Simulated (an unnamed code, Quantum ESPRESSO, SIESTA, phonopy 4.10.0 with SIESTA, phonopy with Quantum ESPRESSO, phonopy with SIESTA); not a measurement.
# Li3TeI (Pm-3m): converging finite-displacement phonons, part 2 of 3

Which setting is enough for the force constants of Li3TeI (Pm-3m)?

Quantum ESPRESSO 7.5; DFT LDA, scalar-relativistic, plane waves, JTH PAW pseudopotentials (first level; the others are named where they enter).

So far, highest optical zone-centre mode (no LO-TO term) (cm⁻¹): step 5 (from forces to phonons, Quantum ESPRESSO LDA (own cell)) 499.

The structure was built from a prototype and need not be the compound's stable phase.

## Step 7: From forces to phonons, basis TZP

Level of this step: DFT LDA, numerical atomic orbitals (TZP), PseudoDojo norm-conserving pseudopotentials converted to PSML (phonopy 4.10.0 with SIESTA).

Contents of phonons.py:

```python
import numpy as np
import phonopy

ph = phonopy.load('phonopy_disp.yaml', produce_fc=False, is_nac=False)
f = np.load('forces.npy')
ph.forces = f - f.mean(axis=1, keepdims=True)
ph.produce_force_constants()
ph.symmetrize_force_constants()
ph.run_qpoints([[0, 0, 0]])
print('THz', np.round(ph.qpoints.frequencies[0], 3))
ph.set_irreps([0, 0, 0], degeneracy_tolerance=0.05)
ph.show_irreps()
```

On the command line:

```console
python phonons.py
```

What it wrote:

```text
THz [-4.474 -4.474 -4.474 -4.39  -4.39  -4.39  -0.    -0.     0.     1.677
  1.677  1.677 15.473 15.473 15.473]

-------------------------------
  Irreducible representations
-------------------------------
q-point: [0. 0. 0.]
Point group: m-3m
Point group at q-point: m-3m

Original rotation matrices:

     1         2         3         4         5         6
 --------  --------  --------  --------  --------  --------
  1  0  0  -1  0  0   0 -1  0   0  1  0  -1  0  0   1  0  0
  0  1  0   0 -1  0   1  0  0  -1  0  0   0 -1  0   0  1  0
  0  0  1   0  0 -1   0  0  1   0  0 -1   0  0  1   0  0 -1

     7         8         9        10        11        12
 --------  --------  --------  --------  --------  --------
[...]
13        14        15        16        17        18
 --------  --------  --------  --------  --------  --------
[...]
37        38        39        40        41        42
[...]
43        44        45        46        47        48
[...]
Transformation matrix:

 1.000  0.000  0.000
 0.000  1.000  0.000
[...]
C2        sgd       C3        S6        C4        S4
[...]
C3        S6        C2        sgd       C3        S6
[...]
C4        S4        C3        S6        C4        S4
[...]
C3        S6        C2        sgd       C3        S6
 --------  --------  --------  --------  --------  --------
[...]
C2        sgd       C3        S6        C4        S4
 --------  --------  --------  --------  --------  --------
[...]
0  0 -1   0  0  1   0  0 -1   0  0  1   0  0 -1   0  0  1
  0 -1  0   0  1  0  -1  0  0   1  0  0   0  1  0   0 -1  0

Character table:

  1 (  -4.474): T1u
    ( 3,   0.0) ( 3, 180.0) ( 1,   0.0) ( 1, 180.0) ( 1, 180.0) ( 1,   0.0)
    ( 1,   0.0) ( 1, 180.0) ( 1, 180.0) ( 1,   0.0) ( 1, 180.0) ( 1,   0.0)
    ( 1, 180.0) ( 1,   0.0) ( 1, 180.0) ( 1,   0.0) ( 0,   0.0) ( 0,   0.0)
[...]
4 (  -4.390): T2u
[...]
7 (  -0.000): T1u
[...]
10 (   1.677): T1u
[...]
13 (  15.473): T1u
[...]
( 0,   0.0) ( 0,   0.0) ( 1, 180.0) ( 1,   0.0) ( 0,   0.0) ( 0,   0.0)
    ( 1, 180.0) ( 1,   0.0) ( 0,   0.0) ( 0,   0.0) ( 1,   0.0) ( 1, 180.0)
```

The highest optical mode goes from 499 cm⁻¹ in the first run to 516 cm⁻¹ in the same cell.

## Step 8: Side by side: Quantum ESPRESSO LDA JTH PAW 50 (own cell) and SIESTA LDA TZP

Modes are matched by rank at each shared wavevector, so modes of unlike symmetry can be paired where their order differs.

Numbers from this step:

```yaml
root_mean_square_difference: 9.31 cm⁻¹
largest_difference: 16.74 cm⁻¹
```

Mode numbers are those of the first run; the acoustic modes at Γ are left out. Frequencies side by side, by row:

```
q (reciprocal lattice)  mode  Quantum ESPRESSO LDA JTH PAW 50 (own cell) (cm⁻¹)  SIESTA LDA TZP (cm⁻¹)
                 0 0 0     1                                             -153.3                 -149.2
                 0 0 0     2                                             -153.3                 -149.2
                 0 0 0     3                                             -153.3                 -149.2
                 0 0 0     4                                             -153.1                 -146.4
                 0 0 0     5                                             -153.1                 -146.4
                 0 0 0     6                                             -153.1                 -146.4
                 0 0 0    10                                              53.48                  55.95
                 0 0 0    11                                              53.48                  55.95
                 0 0 0    12                                              53.48                  55.95
                 0 0 0    13                                              499.4                  516.1
                 0 0 0    14                                              499.4                  516.1
                 0 0 0    15                                              499.4                  516.1
```

The largest difference on the solved modes is 16.7 cm⁻¹, 3.4 % of the first level's highest frequency, between 499 and 516 cm⁻¹ as paired by rank.

## Step 9: Forces on displaced atoms, basis SZ

Strictly confined atomic orbitals (SZ) keep the basis small; forces then carry an error of the basis and a ripple from the real-space grid.

This step: DFT LDA, numerical atomic orbitals (SZ), PseudoDojo norm-conserving pseudopotentials converted to PSML (SIESTA 5.4.2).

Contents of forces.py:

```python
import os
import numpy as np
from ase.io import read, write
from ase.units import Rydberg
from ase.calculators.siesta import Siesta
from ase.calculators.siesta.parameters import Species
from glob import glob

def calculator(label):
    return Siesta(label='siesta', directory=label, command='mpirun -n 2 siesta < PREFIX.fdf > PREFIX.out', xc='PW92', basis_set='SZ',
                  energy_shift=0.002 * Rydberg, mesh_cutoff=800 * Rydberg, spin='non-polarized', pseudo_path=os.path.abspath('pseudo'), symlink_pseudos=True,
                  species=[Species(symbol=e, basis_set='SZ', pseudopotential=e + '.psml') for e in ['I', 'Te', 'Li']],
                  fdf_arguments={'kgrid.MonkhorstPack': ['6 0 0 0.0', '0 6 0 0.0', '0 0 6 0.0'], 'SCF.DM.Tolerance': 1e-6, 'MaxSCFIterations': 200, 'SCF.MustConverge': True,
                                 'ElectronicTemperature': '0.01 eV', 'SCF.Mixer.Weight': 0.2, 'SCF.Mixer.History': 8, 'Diag.ParallelOverK': True, 'PAO.Polarization.NonPerturbative': True,
                                 'Grid.CellSampling': ['0.5 0.5 0.0', '0.5 0.0 0.5', '0.0 0.5 0.5']})

forces = []
for name in sorted(glob('POSCAR-*')):
    atoms = read(name, format='vasp')
    atoms.calc = calculator(name.replace('POSCAR', 'disp'))
    forces.append(atoms.get_forces())
    print(name, 'energy', round(atoms.get_potential_energy(), 6), 'eV  largest force', round(float(abs(forces[-1]).max()), 5), 'eV/A', flush=True)
np.save('forces.npy', np.array(forces))
```

Contents of POSCAR:

```
I  Te Li
 1.0000000000000000
     5.1319629000000013    0.0000000000000000    0.0000000000000000
     0.0000000000000000    5.1319629000000013    0.0000000000000000
     0.0000000000000000    0.0000000000000000    5.1319629000000013
 I   Te  Li 
   1   1   3
Direct
  0.0000000000000000  0.0000000000000000  0.0000000000000000
  0.5000000000000000  0.5000000000000000  0.5000000000000000
  0.5000000000000000  0.5000000000000000  0.0000000000000000
  0.5000000000000000  0.0000000000000000  0.5000000000000000
  0.0000000000000000  0.5000000000000000  0.5000000000000000
```

Contents of displace.py:

```python
import phonopy
from phonopy.interface.calculator import read_crystal_structure, write_supercells_with_displacements

cell, info = read_crystal_structure('POSCAR', interface_mode='vasp')
ph = phonopy.Phonopy(cell, supercell_matrix=[1, 1, 1], primitive_matrix='P')
ph.generate_displacements(distance=0.02)
write_supercells_with_displacements('vasp', ph.supercell, ph.supercells_with_displacements)
ph.save('phonopy_disp.yaml')
print(len(ph.supercells_with_displacements), 'displaced supercells of', len(ph.supercell), 'atoms')
```

On the command line:

```console
python displace.py
python forces.py
```

What it wrote:

```text
POSCAR-001 energy -3783.663021 eV  largest force 0.02002 eV/A
POSCAR-002 energy -3783.661773 eV  largest force 0.13895 eV/A
POSCAR-003 energy -3783.662369 eV  largest force 0.11275 eV/A
```

The largest force components lie between 0.020 and 0.14 eV/Å.

## Step 10: Force constants by phonopy, basis SZ

phonons.py is that of step 7.

On the command line:

```console
python phonons.py
```

What it wrote:

```text
THz [-3.238 -3.238 -3.238 -1.224 -1.224 -1.224 -0.     0.     0.     2.966
  2.966  2.966 17.157 17.157 17.157]

-------------------------------
  Irreducible representations
-------------------------------
q-point: [0. 0. 0.]
Point group: m-3m
Point group at q-point: m-3m

Original rotation matrices:

     1         2         3         4         5         6
 --------  --------  --------  --------  --------  --------
  1  0  0  -1  0  0   0 -1  0   0  1  0  -1  0  0   1  0  0
  0  1  0   0 -1  0   1  0  0  -1  0  0   0 -1  0   0  1  0
  0  0  1   0  0 -1   0  0  1   0  0 -1   0  0  1   0  0 -1

     7         8         9        10        11        12
 --------  --------  --------  --------  --------  --------
[...]
13        14        15        16        17        18
 --------  --------  --------  --------  --------  --------
[...]
37        38        39        40        41        42
[...]
43        44        45        46        47        48
[...]
Transformation matrix:

 1.000  0.000  0.000
 0.000  1.000  0.000
[...]
C2        sgd       C3        S6        C4        S4
[...]
C3        S6        C2        sgd       C3        S6
[...]
C4        S4        C3        S6        C4        S4
[...]
C3        S6        C2        sgd       C3        S6
 --------  --------  --------  --------  --------  --------
[...]
C2        sgd       C3        S6        C4        S4
 --------  --------  --------  --------  --------  --------
[...]
0  0 -1   0  0  1   0  0 -1   0  0  1   0  0 -1   0  0  1
  0 -1  0   0  1  0  -1  0  0   1  0  0   0  1  0   0 -1  0

Character table:

  1 (  -3.238): T2u
    ( 3,   0.0) ( 3, 180.0) ( 1, 180.0) ( 1,   0.0) ( 1, 180.0) ( 1,   0.0)
    ( 1, 180.0) ( 1,   0.0) ( 1, 180.0) ( 1,   0.0) ( 1,   0.0) ( 1, 180.0)
    ( 1, 180.0) ( 1,   0.0) ( 1,   0.0) ( 1, 180.0) ( 0,   0.0) ( 0,   0.0)
[...]
4 (  -1.224): T1u
[...]
7 (  -0.000): T1u
[...]
10 (   2.966): T1u
[...]
13 (  17.157): T1u
[...]
( 0,   0.0) ( 0,   0.0) ( 1, 180.0) ( 1,   0.0) ( 0,   0.0) ( 0,   0.0)
    ( 1, 180.0) ( 1,   0.0) ( 0,   0.0) ( 0,   0.0) ( 1,   0.0) ( 1, 180.0)
```

The highest optical mode goes from 499 cm⁻¹ in the first run to 572 cm⁻¹ in the same cell.

## Step 11: Side by side: Quantum ESPRESSO LDA JTH PAW 50 (own cell) and SIESTA LDA SZ

Modes are paired by rank here, not by symmetry.

Numbers from this step:

* root-mean-square difference: 74.22 cm⁻¹
* largest difference: 112.3 cm⁻¹

Mode numbers are those of the first run; the acoustic modes at Γ are left out. Frequencies side by side, by row:

```
q (reciprocal lattice)  mode  Quantum ESPRESSO LDA JTH PAW 50 (own cell) (cm⁻¹)  SIESTA LDA SZ (cm⁻¹)
                 0 0 0     1                                             -153.3                  -108
                 0 0 0     2                                             -153.3                  -108
                 0 0 0     3                                             -153.3                  -108
                 0 0 0     4                                             -153.1                -40.82
                 0 0 0     5                                             -153.1                -40.82
                 0 0 0     6                                             -153.1                -40.82
                 0 0 0    10                                              53.48                 98.94
                 0 0 0    11                                              53.48                 98.94
                 0 0 0    12                                              53.48                 98.94
                 0 0 0    13                                              499.4                 572.3
                 0 0 0    14                                              499.4                 572.3
                 0 0 0    15                                              499.4                 572.3
```

The largest difference on the solved modes is 112.3 cm⁻¹, 22 % of the first level's highest frequency, between 153i and 41i cm⁻¹ as paired by rank.

## Step 12: Displaced cells, basis SZP

Strictly confined atomic orbitals (SZP) keep the basis small; forces then carry an error of the basis and a ripple from the real-space grid.

This step: DFT LDA, numerical atomic orbitals (SZP), PseudoDojo norm-conserving pseudopotentials converted to PSML (SIESTA 5.4.2).

Changes to forces.py since step 9:

```diff
@@ -9,5 +9,5 @@
 def calculator(label):
-    return Siesta(label='siesta', directory=label, command='mpirun -n 2 siesta < PREFIX.fdf > PREFIX.out', xc='PW92', basis_set='SZ',
+    return Siesta(label='siesta', directory=label, command='mpirun -n 2 siesta < PREFIX.fdf > PREFIX.out', xc='PW92', basis_set='SZP',
                   energy_shift=0.002 * Rydberg, mesh_cutoff=800 * Rydberg, spin='non-polarized', pseudo_path=os.path.abspath('pseudo'), symlink_pseudos=True,
-                  species=[Species(symbol=e, basis_set='SZ', pseudopotential=e + '.psml') for e in ['I', 'Te', 'Li']],
+                  species=[Species(symbol=e, basis_set='SZP', pseudopotential=e + '.psml') for e in ['I', 'Te', 'Li']],
                   fdf_arguments={'kgrid.MonkhorstPack': ['6 0 0 0.0', '0 6 0 0.0', '0 0 6 0.0'], 'SCF.DM.Tolerance': 1e-6, 'MaxSCFIterations': 200, 'SCF.MustConverge': True,
```

POSCAR is that of step 9.

displace.py is that of step 9.

On the command line:

```console
python displace.py
python forces.py
```

What it wrote:

```text
POSCAR-001 energy -3786.068639 eV  largest force 0.01589 eV/A
POSCAR-002 energy -3786.067351 eV  largest force 0.13089 eV/A
POSCAR-003 energy -3786.068041 eV  largest force 0.09649 eV/A
```

The largest force components lie between 0.016 and 0.13 eV/Å.

## Step 13: Force constants by phonopy, basis SZP

phonons.py is that of step 10.

On the command line:

```console
python phonons.py
```

What it wrote:

```text
THz [-4.931 -4.931 -4.931 -4.841 -4.841 -4.841 -0.    -0.     0.     1.556
  1.556  1.556 15.876 15.876 15.876]

-------------------------------
  Irreducible representations
-------------------------------
q-point: [0. 0. 0.]
Point group: m-3m
Point group at q-point: m-3m

Original rotation matrices:

     1         2         3         4         5         6
 --------  --------  --------  --------  --------  --------
  1  0  0  -1  0  0   0 -1  0   0  1  0  -1  0  0   1  0  0
  0  1  0   0 -1  0   1  0  0  -1  0  0   0 -1  0   0  1  0
  0  0  1   0  0 -1   0  0  1   0  0 -1   0  0  1   0  0 -1

     7         8         9        10        11        12
 --------  --------  --------  --------  --------  --------
[...]
13        14        15        16        17        18
 --------  --------  --------  --------  --------  --------
[...]
37        38        39        40        41        42
[...]
43        44        45        46        47        48
[...]
Transformation matrix:

 1.000  0.000  0.000
 0.000  1.000  0.000
[...]
C2        sgd       C3        S6        C4        S4
[...]
C3        S6        C2        sgd       C3        S6
[...]
C4        S4        C3        S6        C4        S4
[...]
C3        S6        C2        sgd       C3        S6
 --------  --------  --------  --------  --------  --------
[...]
C2        sgd       C3        S6        C4        S4
 --------  --------  --------  --------  --------  --------
[...]
0  0 -1   0  0  1   0  0 -1   0  0  1   0  0 -1   0  0  1
  0 -1  0   0  1  0  -1  0  0   1  0  0   0  1  0   0 -1  0

Character table:

  1 (  -4.931): T2u
    ( 3,   0.0) ( 3, 180.0) ( 1, 180.0) ( 1,   0.0) ( 1, 180.0) ( 1,   0.0)
    ( 1, 180.0) ( 1,   0.0) ( 1, 180.0) ( 1,   0.0) ( 1,   0.0) ( 1, 180.0)
    ( 1, 180.0) ( 1,   0.0) ( 1,   0.0) ( 1, 180.0) ( 0,   0.0) ( 0,   0.0)
[...]
4 (  -4.841): T1u
[...]
7 (  -0.000): T1u
[...]
10 (   1.556): T1u
[...]
13 (  15.876): T1u
[...]
( 0,   0.0) ( 0,   0.0) ( 1, 180.0) ( 1,   0.0) ( 0,   0.0) ( 0,   0.0)
    ( 1, 180.0) ( 1,   0.0) ( 0,   0.0) ( 0,   0.0) ( 1,   0.0) ( 1, 180.0)
```

The highest optical mode goes from 499 cm⁻¹ in the first run to 530 cm⁻¹ in the same cell.

## Step 14: Side by side: Quantum ESPRESSO LDA JTH PAW 50 (own cell) and SIESTA LDA SZP

Modes are paired by rank here, not by symmetry.

Worked out from the results:

* root-mean-square difference: 16.67 cm⁻¹
* largest difference: 30.21 cm⁻¹

Mode numbers are those of the first run; the acoustic modes at Γ are left out. Frequencies side by side, by row:

```
q (reciprocal lattice)  mode  Quantum ESPRESSO LDA JTH PAW 50 (own cell) (cm⁻¹)  SIESTA LDA SZP (cm⁻¹)
                 0 0 0     1                                             -153.3                 -164.5
                 0 0 0     2                                             -153.3                 -164.5
                 0 0 0     3                                             -153.3                 -164.5
                 0 0 0     4                                             -153.1                 -161.5
                 0 0 0     5                                             -153.1                 -161.5
                 0 0 0     6                                             -153.1                 -161.5
                 0 0 0    10                                              53.48                  51.91
                 0 0 0    11                                              53.48                  51.91
                 0 0 0    12                                              53.48                  51.91
                 0 0 0    13                                              499.4                  529.6
                 0 0 0    14                                              499.4                  529.6
                 0 0 0    15                                              499.4                  529.6
```

The largest difference on the solved modes is 30.2 cm⁻¹, 6.0 % of the first level's highest frequency, between 499 and 530 cm⁻¹ as paired by rank.

## Step 15: Displaced cells, basis DZ

Strictly confined atomic orbitals (DZ) keep the basis small; forces then carry an error of the basis and a ripple from the real-space grid.

This step: DFT LDA, numerical atomic orbitals (DZ), PseudoDojo norm-conserving pseudopotentials converted to PSML (SIESTA 5.4.2).

Changes to forces.py since step 12:

```diff
@@ -9,5 +9,5 @@
 def calculator(label):
-    return Siesta(label='siesta', directory=label, command='mpirun -n 2 siesta < PREFIX.fdf > PREFIX.out', xc='PW92', basis_set='SZP',
+    return Siesta(label='siesta', directory=label, command='mpirun -n 2 siesta < PREFIX.fdf > PREFIX.out', xc='PW92', basis_set='DZ',
                   energy_shift=0.002 * Rydberg, mesh_cutoff=800 * Rydberg, spin='non-polarized', pseudo_path=os.path.abspath('pseudo'), symlink_pseudos=True,
-                  species=[Species(symbol=e, basis_set='SZP', pseudopotential=e + '.psml') for e in ['I', 'Te', 'Li']],
+                  species=[Species(symbol=e, basis_set='DZ', pseudopotential=e + '.psml') for e in ['I', 'Te', 'Li']],
                   fdf_arguments={'kgrid.MonkhorstPack': ['6 0 0 0.0', '0 6 0 0.0', '0 0 6 0.0'], 'SCF.DM.Tolerance': 1e-6, 'MaxSCFIterations': 200, 'SCF.MustConverge': True,
```

POSCAR is that of step 12.

displace.py is that of step 12.

On the command line:

```console
python displace.py
python forces.py
```

What it wrote:

```text
POSCAR-001 energy -3784.998463 eV  largest force 0.01475 eV/A
POSCAR-002 energy -3784.997092 eV  largest force 0.14685 eV/A
POSCAR-003 energy -3784.997691 eV  largest force 0.12465 eV/A
```

The largest force components lie between 0.015 and 0.15 eV/Å.

## Step 16: From forces to phonons, basis DZ

phonons.py is that of step 13.

On the command line:

```console
python phonons.py
```

What it wrote:

```text
THz [-3.841 -3.841 -3.841 -1.43  -1.43  -1.43  -0.    -0.     0.     2.25
  2.25   2.25  18.045 18.045 18.045]

-------------------------------
  Irreducible representations
-------------------------------
q-point: [0. 0. 0.]
Point group: m-3m
Point group at q-point: m-3m

Original rotation matrices:

     1         2         3         4         5         6
 --------  --------  --------  --------  --------  --------
  1  0  0  -1  0  0   0 -1  0   0  1  0  -1  0  0   1  0  0
  0  1  0   0 -1  0   1  0  0  -1  0  0   0 -1  0   0  1  0
  0  0  1   0  0 -1   0  0  1   0  0 -1   0  0  1   0  0 -1

     7         8         9        10        11        12
 --------  --------  --------  --------  --------  --------
[...]
13        14        15        16        17        18
 --------  --------  --------  --------  --------  --------
[...]
37        38        39        40        41        42
[...]
43        44        45        46        47        48
[...]
Transformation matrix:

 1.000  0.000  0.000
 0.000  1.000  0.000
[...]
C2        sgd       C3        S6        C4        S4
[...]
C3        S6        C2        sgd       C3        S6
[...]
C4        S4        C3        S6        C4        S4
[...]
C3        S6        C2        sgd       C3        S6
 --------  --------  --------  --------  --------  --------
[...]
C2        sgd       C3        S6        C4        S4
 --------  --------  --------  --------  --------  --------
[...]
0  0 -1   0  0  1   0  0 -1   0  0  1   0  0 -1   0  0  1
  0 -1  0   0  1  0  -1  0  0   1  0  0   0  1  0   0 -1  0

Character table:

  1 (  -3.841): T2u
    ( 3,   0.0) ( 3, 180.0) ( 1, 180.0) ( 1,   0.0) ( 1, 180.0) ( 1,   0.0)
    ( 1, 180.0) ( 1,   0.0) ( 1, 180.0) ( 1,   0.0) ( 1,   0.0) ( 1, 180.0)
    ( 1, 180.0) ( 1,   0.0) ( 1,   0.0) ( 1, 180.0) ( 0,   0.0) ( 0,   0.0)
[...]
4 (  -1.430): T1u
[...]
7 (  -0.000): T1u
[...]
10 (   2.250): T1u
[...]
13 (  18.045): T1u
[...]
( 0,   0.0) ( 0,   0.0) ( 1, 180.0) ( 1,   0.0) ( 0,   0.0) ( 0,   0.0)
    ( 1, 180.0) ( 1,   0.0) ( 0,   0.0) ( 0,   0.0) ( 1,   0.0) ( 1, 180.0)
```

The highest optical mode goes from 499 cm⁻¹ in the first run to 602 cm⁻¹ in the same cell.

(Continued in part 3 of 3.)

[Host names and launcher messages were left out of these logs when they were recorded.]

[Logs are printed without paths, hosts, clocks, repeated set-up lines and the standing remarks that a program may print on its own settings, such as how far it seeks lower states.]

[Hosts, paths, dates, database ids (printed as entryN), source tags and the programs' standing remarks are cut or masked in the printed files.]
